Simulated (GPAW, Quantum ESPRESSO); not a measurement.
# Near-edge structure at the N K edge of InCo3N (Pm-3m), part 3 of 4

Aim: the N K edge of InCo3N (Pm-3m) by two routes, a Lanczos recursion (XSpectra) and a sum over empty bands (GPAW), to see which features are robust.

Quantum ESPRESSO 7.5 and GPAW 26.7.0; core-hole supercells, plane-wave PAW LDA.

So far. Step 8 (Spectrum with XCH, N atom 5 (Quantum ESPRESSO)): The total-energy difference is 402.03 eV. One term is added: -7.76 eV, since the hole is spin-paired here and a spin-polarised one costs that much less in the free atom (computed apart). The photon energy is then 394.27 eV. The functional leaves an error in such absolute values: in the free atom LDA prices this hole 3.5 eV below PBE (computed apart), and PBE is itself good to a few eV.

### 9. Another broadening

Level of this step: X-ray absorption near-edge structure, plane-wave PAW LDA, one-electron final states by a Lanczos continued fraction (Quantum ESPRESSO).

The final state's lifetime shortens with energy, so measured features broaden above the edge; the saved Lanczos coefficients are redrawn with a width that grows.

xspectra_plot.in

```
&input_xspectra
   calculation='xanes_dipole', edge='K'
   prefix='x', outdir='tmp', xiabs=3, xe0=14.6187
   xonly_plot=.true., x_save_file='xanes.sav'
   xniter=3000, xcheck_conv=20, xerror=0.005
   xcoordcrys=.false., xepsilon(1)=1, xepsilon(2)=0, xepsilon(3)=0
/
&plot
   xnepoint=413, xemin=-10, xemax=45, terminator=.true., cut_occ_states=.true.
   gamma_mode='variable', gamma_energy(1)=4, gamma_energy(2)=25, gamma_value(1)=0.3, gamma_value(2)=2.5
/
&pseudos
   filecore='../N.wfc'
/
&cut_occ
   cut_desmooth=0.1, cut_stepl=0.05, cut_stepu=0.05, cut_ierror=1e-5
/
8 8 8 0 0 0
```

Launch:

```bash
$ OMP_NUM_THREADS=1 xspectra.x -in xspectra_plot.in > xspectra_plot.out
```

Numbers of over 12 decimals in the logs are rounded to 6 here.

The program printed:

```text
     [... banner and references ...]
Reading input_file
     -------------------------------------------------------------------------

     calculation: xanes_dipole

     xonly_plot: TRUE
        => only the spectrum plot

     main plot parameters:
        cut_occ_states: TRUE
        gamma_mode:  variable
        -> first, constant up to point ( 4.00, 0.30) [eV]
        -> then, linear up to point (25.00, 2.50) [eV]
        -> finally, constant up to xemax
        xemin [eV]: -10.00
        xemax [eV]:  45.00
        xnepoint:  413
[...]
xemin [eV]: -10.00
        xemax [eV]:  45.00
        xnepoint:  413
        energy-dependent broadening parameter:
         -> first, constant up to point ( 4.00, 0.30) [eV]
         -> then, linear up to point (25.00, 2.50) [eV]
         -> finally, constant up to xemax
        Core level energy [eV]:  -409.9
         (from electron binding energy of neutral atoms in X-ray data booklet)

     Cross-section successfully written in xanes.dat

     -------------------------------------------------------------------------
                                END JOB XSpectra
     -------------------------------------------------------------------------
[key lines of the parts left out:]
Fermi level [eV]:  14.9700
```

Run time: 9.6 s. Hardware: 1 MPI rank of Arm Neoverse V2, shared host; peak memory 0.11 GiB.

With a Lorentzian half width 0.3 eV up to 4 eV, rising linearly to 2.5 eV at 25 eV, the maxima are 0.3 eV (2.04), 2.3 eV (2.08), 7.0 eV (1.32) and 14.0 eV (1.10).

### 10. Ground state of the crystal (GPAW)

The second program starts from its own ground state, on the same cell and functional.

scf.py

```python
import numpy as np
from ase import Atoms
from ase.parallel import parprint, paropen
from gpaw import GPAW, PW, FermiDirac, Mixer, MixerDif, setup_paths
from gpaw.test import gen
setup_paths.insert(0, '.')
gen('N', name='nch1s', xcname='LDA', corehole=(1, 0, 0), write_xml=True)
from gpaw.mpi import world
world.barrier()

atoms = Atoms('InCo3N',
    cell=[[3.8271014, 0, 0],
     [0, 3.8271014, 0],
     [0, 0, 3.8271014]],
    scaled_positions=[[0, 0, 0],
     [0, 0.5, 0.5],
     [0.5, 0, 0.5],
     [0.5, 0.5, 0],
     [0.5, 0.5, 0.5]],
    magmoms=[0.0, 3.0, 3.0, 3.0, 0.0],
    pbc=True)
atoms.calc = calc = GPAW(legacy_gpaw=True, mode=PW(500, force_complex_dtype=True), xc='LDA', setups={4: 'nch1s'},
    kpts={'size': (7, 7, 7), 'gamma': True}, occupations=FermiDirac(0.05),
    charge=0, mixer=MixerDif(0.05, 8, 50), maxiter=150,
    convergence={'density': 0.0001, 'eigenstates': 1e-6}, txt='scf.txt')
energy = atoms.get_potential_energy() + calc.get_reference_energy()
ef = calc.get_fermi_level()
out = dict(energy=energy, fermi=ef, forces=atoms.get_forces().tolist(), magmoms=atoms.get_magnetic_moments().tolist())
parprint(f'all-electron energy {energy:.4f} eV, Fermi level {ef:.4f} eV')
ev = np.array([[calc.get_eigenvalues(k, s) for k in range(len(calc.get_ibz_k_points()))] for s in range(calc.get_number_of_spins())])
out['homo'], out['lumo'], out['counts'] = ev[ev < ef].max(), ev[ev > ef].min(), sorted(set((ev < ef).sum((0, 2)).tolist()))
out['filled'] = (ev[:, 0] < ef).sum(1).tolist()
import json
with paropen('out.json', 'w') as f:
    json.dump(out, f)
```

Launch:

```bash
$ OMP_NUM_THREADS=1 mpirun -n 4 gpaw python scf.py
```

The program printed:

```text
Input parameters:
  convergence: {density: 0.0001,
                eigenstates: 1e-06}
  kpts: {gamma: True,
         size: (7, 7, 7)}
  maxiter: 150
  mixer: {backend: pulay,
          beta: 0.05,
          method: difference,
          nmaxold: 8,
          weight: 50}
  mode: {ecut: 500.0,
         force_complex_dtype: True,
         name: pw}
  occupations: {fixmagmom: False,
                name: fermi-dirac,
[...]
2s(2) :    -0.676924     1.071713
*s    :     0.323076
2p(3) :    -0.265967     0.952074
*p    :     0.734033
*d    :     0.000000
--------------------------------

Diagonalizing with gridspacing h=0.050

state   all-electron     PAW
-------------------------------
2s:      -0.676924    -0.677975
2p:      -0.265967    -0.268121
*d:                    0.048644
*f:                    0.076426
-------------------------------
all-electron energy -274860.8175 eV, Fermi level 10.8808 eV
[key lines of the parts left out:]
Converged after 19 iterations.
Dipole moment: (0.000000, 0.000000, 0.000000) |e|*Ang
Free energy:    -40.868474
Fermi level: 10.88084
```

The mesh shows no gap, so the system is treated as a metal and the core electron is put at the Fermi level (neutral cell).

Site moments (μB): -0.03, 0.82, 0.82, 0.82, 0.04.

### 11. Spectrum without a core hole, N atom 5 (GPAW)

This cheap baseline ignores the attraction of the hole: it shows the absorber's empty states as they are in the ground state. The data set with a hole of occupation 0 only carries the core orbital.

xas.py

```python
import numpy as np
from ase import Atoms
from ase.parallel import parprint, paropen
from gpaw import GPAW, PW, FermiDirac, Mixer, MixerDif, setup_paths
from gpaw.test import gen
setup_paths.insert(0, '.')
gen('N', name='nch1s', xcname='LDA', corehole=(1, 0, 0), write_xml=True)
from gpaw.mpi import world
world.barrier()

atoms = Atoms('InCo3N',
    cell=[[3.8271014, 0, 0],
     [0, 3.8271014, 0],
     [0, 0, 3.8271014]],
    scaled_positions=[[0, 0, 0],
     [0, 0.5, 0.5],
     [0.5, 0, 0.5],
     [0.5, 0.5, 0],
     [0.5, 0.5, 0.5]],
    magmoms=[0.0, 3.0, 3.0, 3.0, 0.0],
    pbc=True)
atoms.calc = calc = GPAW(legacy_gpaw=True, mode=PW(500, force_complex_dtype=True), xc='LDA', setups={4: 'nch1s'},
    kpts={'size': (9, 9, 9), 'gamma': True}, occupations=FermiDirac(0.1),
    charge=0, mixer=MixerDif(0.05, 8, 50), maxiter=150,
    convergence={'density': 0.0001, 'eigenstates': 1e-6}, txt='scf.txt')
energy = atoms.get_potential_energy() + calc.get_reference_energy()
ef = calc.get_fermi_level()
out = dict(energy=energy, fermi=ef, forces=atoms.get_forces().tolist(), magmoms=atoms.get_magnetic_moments().tolist())
parprint(f'all-electron energy {energy:.4f} eV, Fermi level {ef:.4f} eV')
ev = np.array([[calc.get_eigenvalues(k, s) for k in range(len(calc.get_ibz_k_points()))] for s in range(calc.get_number_of_spins())])
out['homo'], out['lumo'], out['counts'] = ev[ev < ef].max(), ev[ev > ef].min(), sorted(set((ev < ef).sum((0, 2)).tolist()))
out['filled'] = (ev[:, 0] < ef).sum(1).tolist()

from ase.units import Ha
from gpaw.xas import dipole_matrix_elements
nb = int(calc.get_number_of_electrons() / 2) + 52
top = nb
nscf = calc.fixed_density(kpts={'size': (8, 8, 8), 'gamma': True},
    convergence={'eigenstates': 1.0}, txt='nscf.txt')
nscf.diagonalize_full_hamiltonian(nbands=nb)
cell = atoms.cell.array
ops = [cell.T @ U.T @ np.linalg.inv(cell.T) for U in nscf.wfs.kd.symmetry.op_scc]
E = np.arange(-25, 34, 0.1)
fwhm = np.interp(E, [4, 25], [0.9, 3.5])
Y, X, zero, highest = 0, 0, 1e9, 1e9
for spin in range(nscf.get_number_of_spins()):
    wfs = nscf.wfs
    A = dipole_matrix_elements(wfs.setups[4])
    eps = np.zeros((wfs.kd.nibzkpts, nb))
    d = np.zeros((3, A.shape[1], wfs.kd.nibzkpts, nb), complex)
    for kpt in wfs.kpt_u:
        if kpt.s == spin and 4 in kpt.P_ani:
            eps[kpt.k] = kpt.eps_n * Ha
            d[:, :, kpt.k] = (kpt.weight * wfs.nspins / 2) ** 0.5 * np.inner(A, kpt.P_ani[4])
    world.sum(eps)
    world.sum(d)
    T = np.einsum('amkn,bmkn->abkn', d, d.conj()).real
    T = sum(np.einsum('ai,ijkn,bj->abkn', R, T, R) for R in ops) / len(ops)
    empty = eps > ef
    zero, highest = min(zero, eps[empty].min()), min(highest, eps[:, top - 1].min())
    lines = [(eps, T, empty)] if spin == 0 else lines + [(eps, T, empty)]
for eps, T, empty in lines:
    f = np.einsum('aakn->akn', T).reshape(3, -1)
    x = eps.ravel() - zero
    w = np.interp(x, E, fwhm) / 2.35482
    g = np.exp(-0.5 * ((E[:, None] - x) / w) ** 2) / (w * (2 * np.pi) ** 0.5)
    Y = Y + (f * empty.ravel()) @ g.T
    X = X + (f * ~empty.ravel()) @ g.T
out.update(E=E.round(2).tolist(), xas=Y.tolist(), xes=X.tolist(), zero=zero, valid=highest - zero, nk=len(eps), nb=nb)
for i in range(0, len(E), 10):
    parprint(f'{E[i]:7.2f}', *(f'{v:10.3e}' for v in Y[:, i]))
import json
with paropen('out.json', 'w') as f:
    json.dump(out, f)
```

Launch:

```bash
$ OMP_NUM_THREADS=1 mpirun -n 4 gpaw python xas.py
```

The program printed:

```text
Input parameters:
  convergence: {density: 0.0001,
                eigenstates: 1e-06}
  kpts: {gamma: True,
         size: (9, 9, 9)}
  maxiter: 150
  mixer: {backend: pulay,
          beta: 0.05,
          method: difference,
          nmaxold: 8,
          weight: 50}
  mode: {ecut: 500.0,
         force_complex_dtype: True,
         name: pw}
  occupations: {fixmagmom: False,
                name: fermi-dirac,
[...]
2s:      -0.676924    -0.677975
2p:      -0.265967    -0.268121
*d:                    0.048644
*f:                    0.076426
-------------------------------
all-electron energy -274860.8115 eV, Fermi level 10.8912 eV
 -25.00 2.756e-252 2.756e-252 2.756e-252
 -24.00 1.545e-242 1.545e-242 1.545e-242
 -23.00 5.532e-233 5.532e-233 5.532e-233
 -22.00 1.265e-223 1.265e-223 1.265e-223
[...]
32.00  1.899e-04  1.899e-04  1.899e-04
  33.00  1.890e-04  1.890e-04  1.890e-04
[key lines of the parts left out:]
Converged after 23 iterations.
Dipole moment: (0.000000, 0.000000, 0.000000) |e|*Ang
Free energy:    -40.920902
Fermi level: 10.89117
```

The N K spectrum, N atom 5, no core hole (energy from the lowest empty level; intensity scaled to a mean of 1 over the first 20 eV):

```tsv
E (eV)	intensity
-2.0	0.00
-1.5	0.00
-1.0	0.01
-0.5	0.16
0.0	0.82
0.5	1.43
1.0	1.49
1.5	1.57
2.0	1.68
2.5	2.25
3.0	2.38
3.5	1.62
4.0	0.98
4.5	0.75
5.0	0.65
5.5	0.70
6.0	0.71
6.5	0.88
7.0	1.27
7.5	1.60
8.0	1.45
8.5	0.93
9.0	0.55
9.5	0.45
10.0	0.44
10.5	0.46
11.0	0.50
11.5	0.55
12.0	0.60
12.5	0.67
13.0	0.78
13.5	0.94
14.0	1.13
14.5	1.28
15.0	1.35
15.5	1.29
16.0	1.14
16.5	0.96
17.0	0.78
17.5	0.66
18.0	0.59
18.5	0.57
19.0	0.57
19.5	0.57
20.0	0.57
20.5	0.56
21.0	0.56
21.5	0.56
22.0	0.56
22.5	0.56
23.0	0.54
23.5	0.52
24.0	0.49
24.5	0.47
25.0	0.46
25.5	0.47
26.0	0.51
26.5	0.56
27.0	0.62
27.5	0.67
28.0	0.72
28.5	0.74
29.0	0.74
29.5	0.72
30.0	0.69
30.5	0.64
31.0	0.60
31.5	0.57
32.0	0.54
```

Main maxima below 24 eV (height): 2.8 eV (2.47), 7.6 eV (1.62) and 15.0 eV (1.35). 

The same matrix elements for filled bands give the N K emission of N atom 5 (ground-state approximation; energy from the lowest empty level, largest value 1):

```tsv
E (eV)	emission
-24.00	0.00
-23.25	0.00
-22.50	0.00
-21.75	0.00
-21.00	0.00
-20.25	0.00
-19.50	0.00
-18.75	0.00
-18.00	0.00
-17.25	0.00
-16.50	0.00
-15.75	0.00
-15.00	0.00
-14.25	0.00
-13.50	0.00
-12.75	0.00
-12.00	0.00
-11.25	0.00
-10.50	0.00
-9.75	0.00
-9.00	0.12
-8.25	0.44
-7.50	0.51
-6.75	0.68
-6.00	1.00
-5.25	0.31
-4.50	0.05
-3.75	0.07
-3.00	0.05
-2.25	0.05
-1.50	0.06
-0.75	0.10
0.00	0.09
0.75	0.01
1.50	0.00
2.25	0.00
3.00	0.00
```

Emission maxima: -6.0 eV (1.00) and -0.4 eV (0.13).

### 12. Reference energy of the supercell (GPAW)

Total energies of two programs can't be mixed, so the cell and mesh of GPAW's hole run get a reference energy of their own.

scf.py: that of step 10 with these lines changed.

```diff
@@ -10,15 +10,20 @@
 
-atoms = Atoms('InCo3N',
-    cell=[[3.8271014, 0, 0],
-     [0, 3.8271014, 0],
-     [0, 0, 3.8271014]],
+atoms = Atoms('In2Co6N2',
+    cell=[[3.8271014, 0, 3.8271014],
+     [0, 3.8271014, 3.8271014],
+     [-3.8271014, 0, 3.8271014]],
     scaled_positions=[[0, 0, 0],
+     [0.5, 0, 0.5],
+     [0, 0.5, 0],
+     [0.5, 0.5, 0.5],
+     [0.5, 0, 0],
+     [0, 0, 0.5],
      [0, 0.5, 0.5],
-     [0.5, 0, 0.5],
      [0.5, 0.5, 0],
-     [0.5, 0.5, 0.5]],
-    magmoms=[0.0, 3.0, 3.0, 3.0, 0.0],
+     [0.25, 0.5, 0.75],
+     [0.75, 0.5, 0.25]],
+    magmoms=[0.0, 0.0, 3.0, 3.0, 3.0, 3.0, 3.0, 3.0, 0.0, 0.0],
     pbc=True)
-atoms.calc = calc = GPAW(legacy_gpaw=True, mode=PW(500, force_complex_dtype=True), xc='LDA', setups={4: 'nch1s'},
-    kpts={'size': (7, 7, 7), 'gamma': True}, occupations=FermiDirac(0.05),
+atoms.calc = calc = GPAW(legacy_gpaw=True, mode=PW(500, force_complex_dtype=True), xc='LDA', setups={8: 'nch1s'},
+    kpts={'size': (7, 7, 7), 'gamma': True}, occupations=FermiDirac(0.1),
     charge=0, mixer=MixerDif(0.05, 8, 50), maxiter=150,
```

Launch:

```bash
$ OMP_NUM_THREADS=1 mpirun -n 4 gpaw python scf.py
```

The program printed:

```text
Input parameters:
  convergence: {density: 0.0001,
                eigenstates: 1e-06}
  kpts: {gamma: True,
         size: (7, 7, 7)}
  maxiter: 150
  mixer: {backend: pulay,
          beta: 0.05,
          method: difference,
          nmaxold: 8,
          weight: 50}
  mode: {ecut: 500.0,
         force_complex_dtype: True,
         name: pw}
  occupations: {fixmagmom: False,
                name: fermi-dirac,
[...]
2s(2) :    -0.676924     1.071713
*s    :     0.323076
2p(3) :    -0.265967     0.952074
*p    :     0.734033
*d    :     0.000000
--------------------------------

Diagonalizing with gridspacing h=0.050

state   all-electron     PAW
-------------------------------
2s:      -0.676924    -0.677975
2p:      -0.265967    -0.268121
*d:                    0.048644
*f:                    0.076426
-------------------------------
all-electron energy -549721.6230 eV, Fermi level 10.8899 eV
[key lines of the parts left out:]
Converged after 25 iterations.
Dipole moment: (-0.000000, 0.000000, 0.000000) |e|*Ang
Free energy:    -81.842698
Fermi level: 10.88993
```

Reference energy: -549721.623 eV with the cores included.

(Part 3 of 4 ends here.)

[Banner, clock and machine lines of the logs are left out without a mark of their own.]

[Logs are printed without paths, hosts, clocks, repeated set-up lines and the standing remarks that a program may print on its own settings, such as how far it seeks lower states.]

[Hosts, paths, dates, database ids (printed as entryN), source tags and the programs' standing remarks are cut or masked in the printed files.]

[Lists of maxima count a maximum above −3 eV only where it reaches 4 % of the highest in the window and stands out from its surroundings by 2 % of it (1.5 % where it reaches 55 %); shoulders and weaker maxima are passed over, and of the rest the first, up to two pre-edge ones and the few strongest are named.]
